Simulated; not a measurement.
# Pb on W(110), ontop start, 2x2 cell: work function, bands and core levels

What would XPS and UPS show for Pb on W(110), ontop start, 2x2 cell?

Calculated with an electronic-structure code; DFT, PBE, plane-wave PAW, scalar-relativistic; PAW set soft_1, in the first sound run; inputs show where later runs differ.

## Step 1: Starting point

The cell holds 4 atoms: 4 W. Its edges and angles: a = 3.170 Å, b = 2.745 Å, c = 21.725 Å, α = 90.0°, β = 90.0°, γ = 54.7°. It derives from W. Vacuum lies along c.

## Step 2: The clean face

The clean face is the reference for what the added atoms change.

input.yaml reads:

```yaml
crystal:
  lattice:
    - [3.17, 0.0, 0.0]
    - [1.585, 2.2415284964, 0.0]
    - [0.0, 0.0, 21.7245854891]
  atoms:
    - { symbol: W, position: [0.0, 0.0, 0.654769017] }
    - { symbol: W, position: [0.5, 0.0, 0.551589672] }
    - { symbol: W, position: [0.0, 0.0, 0.448410328] }
    - { symbol: W, position: [0.5, 0.0, 0.345230983] }
kpoints:
  mp_grid: { grid: [18, 18, 1] }
scf:
  occupations: { method: fermi_dirac, width: 0.05 }
  n_extra_bands: 12
hamiltonian:
  xc: pbe
  pseudopotentials: { kind: paw, paw: { folder: soft_1 } }
output:
  forces: true
  write_potential: true
  volumetric_format: []
  dos:
    projected: true
    de: 0.05
    e_range: [-30, 12]
    method: { smearing: { sigma: 0.1, scheme: gaussian } }
efield:
  axis: 3
  dipole_correction: true
relax:
  f_tol: 0.03
  max_steps: 50
  constraints: [{ sites: [2, 3] }]
```

On the command line:

```console
dft run input.yaml --threads 8 --pin off --max-ram 40960MiB --backend cuda --events-out ev --progress --plain --runs-dir out
```

Numbers of over 12 decimals in the logs are rounded to 6 here.

Log:

```text
The last accepted step is kept in <dir> (removed where the run ends without a failure and the disk answers)
scf.n_extra_bands = 12 over 28 filled bands (N_el = 56.0): the run solves 40 bands
Engine: dft, aarch64-unknown-linux-gnu
Pseudopotentials: kind: paw
Pseudopotential: W, paw, valence charge 14, recommended cutoff 420 eV (normal), soft_1/W.paw
Functional definition: PBE
  parameter kappa = 0.804
  parameter beta = 0.066725
  exchange = pbe_x(kappa = kappa, mu = beta*pi^2/3)
  correlation = pbe_c(beta = beta)
[...]
Crystal: 4 atoms, lattice volume = 154.367 Å³
Basis set: ecut = 420 eV, 3051 PW (Γ), exchange–correlation on 48×40×300 points (8 copies of the dense FFT grid, shifted against one another)
Bands: 40, of which v1, the nominal top of the filled ones, is band 28 counted from 1 (27 counted from 0)
Symmetry: 4 space group operations
k-points: 91 of 324
Non-local potential: W, projectors of the file, l = 0: 3, l = 1: 2, l = 2: 2, l = 3: 1
PAW form: soft (Blöchl's): semilocal exchange-correlation on the pseudo side does not see the compensation charge
PAW one-centre angular grid: W, 590 points (default); XC on 64 Gauss nodes
Initial density: superposition of atomic densities (neutral atoms: chi_scale 0, normalization atom)
Initial wavefunctions: pseudopotential atomic-orbital guess
[...]
Functional: x = pbe(κ = 0.804, μ = 0.219515), c = pbe(β = 0.066725)
SCF iter   1: F=—  HF=-41542.432139 eV  |F-HF|=—  |Δ(HF+E_count)|=         —  Δρ=4.43e-2  dr2=1.25e1  ethr=3.10e-3  p=0.000 e·Å  D=2.42e-13 V/Å  ΔV_dip=-0.00 eV  dr2_dipole=2.57e-9  V_vac-E_F(+/−)=6.89/6.89 eV  ⟨swp⟩=8.8  Hψ=17751  notcnv=0  defer=16
efield: sawtooth ramp at fractional position 0.9500 (placed from the atoms, in the widest stretch of the axis that holds none; the zero of the levels goes with the place), width 0.1000; the density the first Hamiltonian is built on has a dipole p = 0.000 e·Å; the dipole correction subtracts the counter field D = 2.42e-13 V/Å, which shifts the + side's vacuum level by -0.00 eV against the − side's; the planar-averaged density in the ramp window peaks in size at 2.3e-7 e/Å³
preconditioner: auto → LDOS  [metal: Δε(μ)=0.022 eV  Ē_g=6.404 eV  σ=0.050 eV  W_gap=0.11  n_scr=14 (ndim 8)  ℏωp=14.6 eV  f_vac=0.499  D(μ)=3.17/eV (n_scr^D=12)  β→1.0]
SCF iter   2: F=—  HF=-41541.153210 eV  |F-HF|=—  |Δ(HF+E_count)|=    1.28e0  Δρ=2.28e-2  dr2=1.98e0  ethr=3.10e-3  p=0.000 e·Å  D=1.04e-5 V/Å  ΔV_dip=-0.00 eV  dr2_dipole=7.93e-9  V_vac-E_F(+/−)=4.91/4.91 eV  ⟨swp⟩=3.6  Hψ=9720  notcnv=0  defer=120
[...]
SCF iter   7: F=-41540.778005 eV  HF=-41540.778003 eV  |F-HF|=2.12e-6  |Δ(HF+E_count)|=   2.99e-5  Δρ=5.56e-5  dr2=6.19e-6  ethr=4.02e-8  p=-0.000 e·Å  D=-2.44e-7 V/Å  ΔV_dip=0.00 eV  dr2_dipole=3.25e-12  V_vac-E_F(+/−)=4.92/4.92 eV  ⟨swp⟩=20.9  Hψ=40389  notcnv=0
SCF 1 converged in 7 iterations: F = -41540.778005 eV  dr2 = 6.19e-6
  greatest PAW one-centre occupation: 0.999 electrons in one spin orbital (limit 2), on the W atom at site 1 (counted from 0), in its partial waves of l = 0
relax step   1: F+E_penalty+E_count = -41540.77800514 eV  Δ(F+E_penalty+E_count) = +0.000e0 eV  max|allowed force component| = 6.831e-1 eV/Å  Δτ_max = 0.0000 Å  (7 SCF iters, dr2 threshold 2.25e-5 eV, accepted)
[...]
iter 1 solved again at ethr=9.20e-4 eV; its pass at ethr=3.10e-3 eV (dr2=5.15e-1 eV) is discarded
SCF iter   1: F=—  HF=-41540.766085 eV  |F-HF|=—  |Δ(HF+E_count)|=         —  Δρ=9.63e-3  dr2=5.38e-1  ethr=9.20e-4  p=-0.000 e·Å  D=-2.26e-7 V/Å  ΔV_dip=0.00 eV  dr2_dipole=1.28e-2  V_vac-E_F(+/−)=4.94/4.94 eV  ⟨swp⟩=1.5  Hψ=14807  notcnv=0  defer=51
efield: sawtooth ramp at fractional position 0.9500 (handed on by an earlier solve), width 0.1000; the density the first Hamiltonian is built on has a dipole p = -0.000 e·Å; the dipole correction subtracts the counter field D = -2.26e-7 V/Å, which shifts the + side's vacuum level by +0.00 eV against the − side's; the planar-averaged density in the ramp window peaks in size at 4.3e-6 e/Å³
preconditioner: auto → LDOS  [metal: Δε(μ)=0.011 eV  Ē_g=6.137 eV  σ=0.050 eV  W_gap=0.05  n_scr=14 (ndim 8)  ℏωp=14.6 eV  f_vac=0.508  D(μ)=2.61/eV (n_scr^D=12)  β→1.0]
[...]
SCF 2 converged in 6 iterations: F = -41540.700641 eV  dr2 = 5.27e-6
relax step   2: F+E_penalty+E_count = -41540.70064127 eV  Δ(F+E_penalty+E_count) = +7.736e-2 eV  max|allowed force component| = 1.690e0 eV/Å  Δτ_max = 0.1181 Å  (6 SCF iters, dr2 threshold 2.92e-5 eV, rejected (line search))
[...]
SCF 3 converged in 8 iterations: F = -41540.794601 eV  dr2 = 1.13e-8
relax step   3: F+E_penalty+E_count = -41540.79460085 eV  Δ(F+E_penalty+E_count) = -1.660e-2 eV  max|allowed force component| = 1.602e-1 eV/Å  Δτ_max = 0.0518 Å  (8 SCF iters, accepted)
[...]
relax step   4: F+E_penalty+E_count = -41540.79589547 eV  Δ(F+E_penalty+E_count) = -1.295e-3 eV  max|allowed force component| = 2.332e-2 eV/Å  Δτ_max = 0.0200 Å  (5 SCF iters, dr2 threshold 1.60e-6 eV, accepted)
[...]
SCF 5 converged in 3 iterations: F = -41540.795896 eV  dr2 = 6.01e-8
relax step   5: F+E_penalty+E_count = -41540.79589581 eV  Δ(F+E_penalty+E_count) = -3.435e-7 eV  max|allowed force component| = 2.326e-2 eV/Å  Δτ_max = 0.0000 Å  (3 SCF iters, accepted)
[...]
SCF converged after 3 iterations
Free energy (F): -41540.795896 eV
Harris-Foulkes:  -41540.795896 eV  (|F-HF|=1.52e-8)
Internal energy: -41540.773665 eV  (E = F + TS)
E sigma→0 (E₀):  -41540.784781 eV
Entropy (-TS):   -0.022231 eV (-5.558 meV/atom)
Fermi energy:    6.433182 eV
Dipole field:    D = 0.003219 V/Å  (p = 0.002746 e·Å, saw-weighted, corrected)
Work function:   Φ+ = 4.8487 eV   Φ− = 4.9186 eV
Levels:          The Fermi level and band energies are counted from a zero that moves with the ramp; work functions are not
--- Per-component energies (eV) ---
  E_band       = -1223.375841
  E_kinetic    = 1679.102767
  E_local      = -53568.389068  (includes V_loc(G=0)·N_el)
  E_nonlocal   = -100.520385
  E_hartree    = 26167.515610
  E_xc         = -1066.084162
  E_vxc        = -919.047868  (∫ρ·V_xc dr)
  E_paw        = -34311.031017  (= ΣΔE_a)
  E_vpaw       = -649.549254  (= ΣTr[D̂ρ^β])
  E_aug_tail   = 0.000592  (compensation charges beyond the density's cutoff)
  E_efield     = 0.000004  (sawtooth field / dipole correction)
  E_vefield    = 0.000137  (∫n·V_field dr)
  E_ewald      = 19658.631993
  E_smearing   = -0.022231  (= −TS)
  E_closure    = 0.000000  (closes the sum)
  Σ components = -41540.795896   (vs F -41540.795896, Δ=0.00e0)
--- Forces (eV/Å), atoms counted from 1 ---
  atom   1  W      0.00000000    -0.00000000    -0.00366816
  atom   2  W      0.00000000     0.00000000    -0.02325602
  atom   3  W      0.00000000    -0.00000000    -0.46052878
  atom   4  W     -0.00000000    -0.00000000     0.48726235
  max |Σ_I F_I| component: 1.91e-4 eV/Å
--- Band table (eV; the first three rows and the last of 91) ---
  k-point 0: bands = [... 24 lower, 5.0002, 5.0301, 5.2223, 5.7067, 6.0609, 7.0069, 7.2065, 8.1124, ... 8 higher]
  k-point 1: bands = [... 24 lower, 5.0392, 5.1725, 5.2275, 5.6377, 5.9003, 6.6314, 7.1427, 7.6818, ... 8 higher]
  k-point 2: bands = [... 24 lower, 5.1159, 5.2198, 5.4809, 5.5345, 5.5944, 5.9369, 6.9758, 6.9816, ... 8 higher]
  k-point 90: bands = [... 24 lower, 4.6587, 4.7851, 5.1484, 5.4699, 5.8467, 7.0535, 7.8104, 8.5182, ... 8 higher]
--- Relaxed structure (5 steps of the walk, 4 accepted, 0 SCFs on fresh bases) ---
  F+E_penalty+E_count = -41540.79589581 eV   max|allowed force component| = 2.326e-2 eV/Å
  atoms:
    - { symbol: W, position: [0, 0, 0.653307] }
    - { symbol: W, position: [0.500000, 0, 0.552920] }
    - { symbol: W, position: [0.0, 0.0, 0.448410] }
    - { symbol: W, position: [0.500000, 0.0, 0.345231] }
```

It took 5.1 s on 1 × NVIDIA GB200 with 8 threads of Arm Neoverse V2, shared host; peak memory 1.4 GiB; 9.1 s of CPU time.

Step by step:

```csv
step,energy less that of the first step (eV),largest force component (eV/Å)
1,0.0000,0.6831
2,0.0774,1.6901
3,-0.0166,0.1602
4,-0.0179,0.0233
5,-0.0179,0.0233
```

Relaxation step 2 was tried and not accepted.

Forces are held to the 4 operations that the run works with; a distortion that breaks them can't arise in this run.

The atoms that moved most (Å):

```csv
atom,dx,dy,dz,length
W1,0.000,0.000,-0.032,0.032
W2,0.000,0.000,0.029,0.029
```

This step gave:

```
free energy                                    : -41540.7959 eV
energy at zero smearing                        : -41540.7848 eV
smearing term TS                               : 0.02223 eV
Fermi energy                                   : 6.433 eV
symmetry operations                            : 4
zero of energy                                 : Fermi level
share of occupied states in no projected shell : 0.023 of the occupied states in the window
DOS at the Fermi level                         : 2.629 states/eV/cell
work function, upper face                      : 4.849 eV
work function, lower face                      : 4.918 eV
```

Maxima picked by a test of local sharpness, so broad peaks and shoulders can be missing; peaks within 0.45 eV of a curve's cut are left out. Valence peaks, by row:

```csv
photon energy (eV),binding energy (eV),height (% of the maximum within 13 eV),main shell,its share (%)
21.2,4.45,58.4,W 5d,99.73
21.2,2.65,100,W 5d,99.83
21.2,1.5,99.28,W 5d,99.73
150,4.5,56.42,W 5d,86.88
150,2.65,91.44,W 5d,96.92
150,1.5,100,W 5d,93.72
1487,4.45,62.13,W 5d,96.28
1487,2.65,100,W 5d,98.97
1487,1.95,91.75,W 5d,98.28
1487,1.5,94.41,W 5d,97.89
2984,4.45,63.15,W 5d,94.8
2984,2.65,100,W 5d,98.53
2984,2,91.51,W 5d,97.61
2984,1.5,93.62,W 5d,97.01
5415,4.5,64.84,W 5d,91.31
5415,2.65,100,W 5d,97.59
5415,2,91.87,W 5d,96.09
5415,1.5,93.96,W 5d,95.12
```

The planar mean, electrostatic potential oscillates, so the rows of the table below give means over windows of 1 Å about each position, cut where the curve ends. Its maxima inside the range that stand out by 2 % of the span (Å: eV): 8.7: -2.82, 10.9: -2.61, 13.0: -3.48. Its minima: 7.5: -18.2, 9.7: -18.7, 12.0: -18.7, 14.2: -18.2.

From the Fermi level. Planar mean, electrostatic potential against z; means over each step:

z (Å), planar mean, electrostatic potential (eV) and a bar from the least value:
```
        0        4.9 ##############################
        1        4.9 ##############################
        2        4.9 ##############################
        3        4.9 ##############################
        4        4.9 ##############################
        5        4.7 ##############################
        6        2.4 ###########################
        7      -11.7 #######
        8      -12.0 #######
        9       -8.7 ###########
       10      -15.5 ##
       11       -5.9 ###############
       12      -16.8 
       13       -6.7 ##############
       14      -15.7 ##
       15       -6.3 ###############
       16        3.7 ############################
       17        4.7 ##############################
       18        4.8 ##############################
       19        4.8 ##############################
       20        4.8 ##############################
       21        4.9 ##############################
```

The spectra weight each projected shell by its atomic cross section (Dirac–Hartree–Slater) and angular factor, for linear light with the analyser at 54.7° from the polarisation. Broadening, on top of any smearing of the DOS itself: a Gaussian of 0.1 eV and a Lorentzian of 0.2 eV plus 0.05 times the binding energy (full widths), Fermi edge at 300 K. Each atom is damped by exp[−depth/(λ cos θ)], θ = 75° from the normal, λ from the universal curve. Curves are cut 10 eV under the photon energy, above any shell that the free atom's threshold puts out of reach, or at the lower edge of the window: 10.8 eV at 21.2 eV, 10.8 eV at 150 eV, 10.8 eV at 1486.7 eV, 10.8 eV at 2984.3 eV and 10.8 eV at 5414.7 eV. Dipole terms alone, which is rough above 3 keV; no background, satellites or final-state effects.

How the area divides among the shells (%):

```csv
shell,21.2 eV,150 eV,1486.7 eV,2984.3 eV,5414.7 eV
W 6s,0.1,9.2,3.1,4.4,7.2
W 5d,99.7,90.2,96.6,95.2,92.2
```

At the Fermi level the DOS is 2.63 states/eV a cell, and on the broadened curves W 5d holds 82 % of the total there.

## Step 3: Relaxing the atoms

System of this step: PbW16. The cell holds 17 atoms: 1 Pb and 16 W. Its edges and angles: a = 6.340 Å, b = 5.491 Å, c = 24.375 Å, α = 90.0°, β = 90.0°, γ = 54.7°. It derives from W. How the cell was made: adsorbate; added: Pb; site: ontop; coverage 0.25 monolayer; cell: 2x2; on one face. Regions: ad, 1 atom (1 Pb); L1, 4 atoms (4 W); L2, 4 atoms (4 W); L3, 4 atoms (4 W); rest, 4 atoms (4 W). Vacuum lies along c.

Levels and vacuum steps follow bond lengths, so the atoms are relaxed first. 8 atoms are held to stand for the bulk. A dipole correction cancels the field between unlike faces.

input.yaml reads:

```yaml
crystal:
  lattice:
    - [6.34, 0.0, 0.0]
    - [3.17, 4.4830569927, 0.0]
    - [0.0, 0.0, 24.3745854891]
  atoms:
    - { symbol: Pb, position: [0.002881007, 0.0, 0.69230246] }
    - { symbol: W, position: [0.0, 0.0, 0.583582662] }
    - { symbol: W, position: [0.5, 0.0, 0.583582662] }
    - { symbol: W, position: [0.0, 0.5, 0.583582662] }
    - { symbol: W, position: [0.5, 0.5, 0.583582662] }
    - { symbol: W, position: [0.75, 0.5, 0.491620955] }
    - { symbol: W, position: [0.25, 0.5, 0.491620955] }
    - { symbol: W, position: [0.75, 0.0, 0.491620955] }
    - { symbol: W, position: [0.25, 0.0, 0.491620955] }
    - { symbol: W, position: [0.0, 0.0, 0.399659248] }
    - { symbol: W, position: [0.5, 0.0, 0.399659248] }
    - { symbol: W, position: [0.0, 0.5, 0.399659248] }
    - { symbol: W, position: [0.5, 0.5, 0.399659248] }
    - { symbol: W, position: [0.75, 0.5, 0.30769754] }
    - { symbol: W, position: [0.25, 0.5, 0.30769754] }
    - { symbol: W, position: [0.75, 0.0, 0.30769754] }
    - { symbol: W, position: [0.25, 0.0, 0.30769754] }
kpoints:
  mp_grid: { grid: [8, 8, 1] }
scf:
  occupations: { method: fermi_dirac, width: 0.05 }
  n_extra_bands: 14
hamiltonian:
  xc: pbe
  pseudopotentials: { kind: paw, paw: { folder: soft_1 } }
output:
  forces: true
  write_potential: true
  volumetric_format: []
efield:
  axis: 3
  dipole_correction: true
relax:
  f_tol: 0.03
  max_steps: 45
  constraints: [{ sites: [9, 10, 11, 12, 13, 14, 15, 16] }]
```

Log:

```text
[...]
concurrent solve slots: 7 of 8 are kept, ahead of what memory takes: no pass of the eigensolver takes more rounds on 7
[...]
Crystal: 17 atoms, lattice volume = 692.789 Å³
Basis set: ecut = 420 eV, 13537 PW (Γ), exchange–correlation on 90×80×360 points (8 copies of the dense FFT grid, shifted against one another)
Bands: 133, of which v1, the nominal top of the filled ones, is band 119 counted from 1 (118 counted from 0)
Symmetry: 2 space group operations
[...]
k-points: 21 of 64 (time reversal used)
[...]
SCF iter   1: F=—  HF=-178080.463462 eV  |F-HF|=—  |Δ(HF+E_count)|=         —  Δρ=4.14e-2  dr2=7.42e1  ethr=3.10e-3  p=-0.000 e·Å  D=-1.07e-7 V/Å  ΔV_dip=0.00 eV  dr2_dipole=4.33e0  V_vac-E_F(+/−)=6.89/6.89 eV  ⟨swp⟩=9.2  Hψ=14036  notcnv=0
[...]
SCF iter   2: F=—  HF=-178073.830583 eV  |F-HF|=—  |Δ(HF+E_count)|=    6.63e0  Δρ=2.25e-2  dr2=6.35e0  ethr=3.10e-3  p=0.099 e·Å  D=2.60e-2 V/Å  ΔV_dip=-0.63 eV  dr2_dipole=2.53e-1  V_vac-E_F(+/−)=4.34/4.97 eV  ⟨swp⟩=5.3  Hψ=7252  notcnv=0  defer=6
[...]
SCF iter   9: F=-178072.349361 eV  HF=-178072.349360 eV  |F-HF|=6.37e-7  |Δ(HF+E_count)|=   2.66e-7  Δρ=1.60e-5  dr2=3.59e-6  ethr=9.45e-9  p=0.142 e·Å  D=3.71e-2 V/Å  ΔV_dip=-0.90 eV  dr2_dipole=3.26e-10  V_vac-E_F(+/−)=3.98/4.88 eV  ⟨swp⟩=16.1  Hψ=30372  notcnv=0
SCF 1 converged in 9 iterations: F = -178072.349361 eV  dr2 = 3.59e-6
[...]
relax step   1: F+E_penalty+E_count = -178072.34936099 eV  Δ(F+E_penalty+E_count) = +0.000e0 eV  max|allowed force component| = 1.181e0 eV/Å  Δτ_max = 0.0000 Å  (9 SCF iters, dr2 threshold 2.25e-5 eV, accepted)
[...]
SCF 2 converged in 6 iterations: F = -178072.036641 eV  dr2 = 3.72e-5
[...]
SCF 3 converged in 9 iterations: F = -178072.416823 eV  dr2 = 5.39e-8
[...]
SCF 4 converged in 5 iterations: F = -178072.423648 eV  dr2 = 1.42e-6
[...]
SCF 5 converged in 8 iterations: F = -178072.440776 eV  dr2 = 1.02e-8
[...]
SCF 6 converged in 6 iterations: F = -178072.491692 eV  dr2 = 1.62e-6
[...]
SCF 7 converged in 5 iterations: F = -178072.575498 eV  dr2 = 1.26e-5
[...]
SCF 8 converged in 6 iterations: F = -178072.682690 eV  dr2 = 2.86e-6
[...]
SCF 9 converged in 5 iterations: F = -178072.800403 eV  dr2 = 1.75e-5
[...]
SCF 10 converged in 5 iterations: F = -178072.905410 eV  dr2 = 2.15e-5
[...]
SCF 11 converged in 5 iterations: F = -178072.981187 eV  dr2 = 1.52e-5
[...]
SCF 12 converged in 5 iterations: F = -178073.012873 eV  dr2 = 1.17e-5
[...]
SCF 13 converged in 5 iterations: F = -178073.012880 eV  dr2 = 2.52e-9
[...]
SCF converged after 5 iterations
[...]
--- Relaxed structure (13 steps of the walk, 12 accepted, 0 SCFs on fresh bases) ---
  F+E_penalty+E_count = -178073.01288042 eV   max|allowed force component| = 2.605e-2 eV/Å
  atoms:
    - { symbol: Pb, position: [0.246167, 0.0, 0.680737] }
    - { symbol: W, position: [-0.010230, 0.0, 0.581919] }
    - { symbol: W, position: [0.507608, 0.0, 0.582099] }
    - { symbol: W, position: [0.000385329, 0.496941, 0.583689] }
    - { symbol: W, position: [0.497326, 0.503059, 0.583689] }
    - { symbol: W, position: [0.749455, 0.499927, 0.492565] }
    - { symbol: W, position: [0.249382, 0.500073, 0.492565] }
    - { symbol: W, position: [0.749266, 0.0, 0.491945] }
    - { symbol: W, position: [0.249577, 0.0, 0.492513] }
    - { symbol: W, position: [0.0, 0.0, 0.399659] }
    - { symbol: W, position: [0.500000, 0.0, 0.399659] }
    - { symbol: W, position: [0.0, 0.500000, 0.399659] }
    - { symbol: W, position: [0.500000, 0.500000, 0.399659] }
    - { symbol: W, position: [0.750000, 0.500000, 0.30769754] }
    - { symbol: W, position: [0.250000, 0.500000, 0.30769754] }
    - { symbol: W, position: [0.750000, 0.0, 0.30769754] }
    - { symbol: W, position: [0.250000, 0.0, 0.30769754] }
```

Wall time 17 s (1 × NVIDIA GB200 with 8 threads); peak memory 1.5 GiB; 60 s of CPU time.

Step by step:

```csv
step,energy less that of the first step (eV),largest force component (eV/Å)
1,0.0000,1.1809
2,0.3127,2.2923
3,-0.0675,0.3179
4,-0.0743,0.0699
5,-0.0914,0.2012
6,-0.1423,0.3110
7,-0.2261,0.4372
8,-0.3333,0.5237
9,-0.4510,0.5203
10,-0.5560,0.4390
11,-0.6318,0.2600
12,-0.6635,0.0254
13,-0.6635,0.0260
```

Relaxation step 2 was tried and not accepted.

The run keeps the 2 symmetry operations that it works with, so distortions that break them were not tested.

The atoms that moved most (Å):

```csv
atom,dx,dy,dz,length
Pb1,1.542,0.000,-0.282,1.568
W2,-0.065,0.000,-0.041,0.076
W3,0.048,0.000,-0.036,0.060
W7,-0.004,0.000,0.023,0.023
W6,-0.004,0.000,0.023,0.023
W9,-0.003,0.000,0.022,0.022
W4,-0.007,-0.014,0.003,0.016
W5,-0.007,0.014,0.003,0.016
```

Numbers from this step:

- free energy: -178073.0129 eV
- energy at zero smearing: -178072.9653 eV
- smearing term TS: 0.09511 eV
- Fermi energy: 6.001 eV
- symmetry operations: 2
- work function, upper face: 4.304 eV
- work function, lower face: 4.906 eV

The relaxation ends 39 meV an atom lower, with a largest force component of 0.026 eV/Å on the free atoms. Between step 2 and this run (17 atoms) the value for the work function, upper face moves from 4.85 eV to 4.30 eV (-11 %).

[end of part 1 of 4]

[Logs are printed without paths, hosts, clocks, repeated set-up lines and the standing remarks that a program may print on its own settings, such as how far it seeks lower states.]

[Hosts, paths, dates, database ids (printed as entryN), source tags and the programs' standing remarks are cut or masked in the printed files.]

[Maps of the electrostatic potential energy from the program leave out the sawtooth potential of an applied field or a dipole correction, so their vacuum need not be flat; work functions include it.]
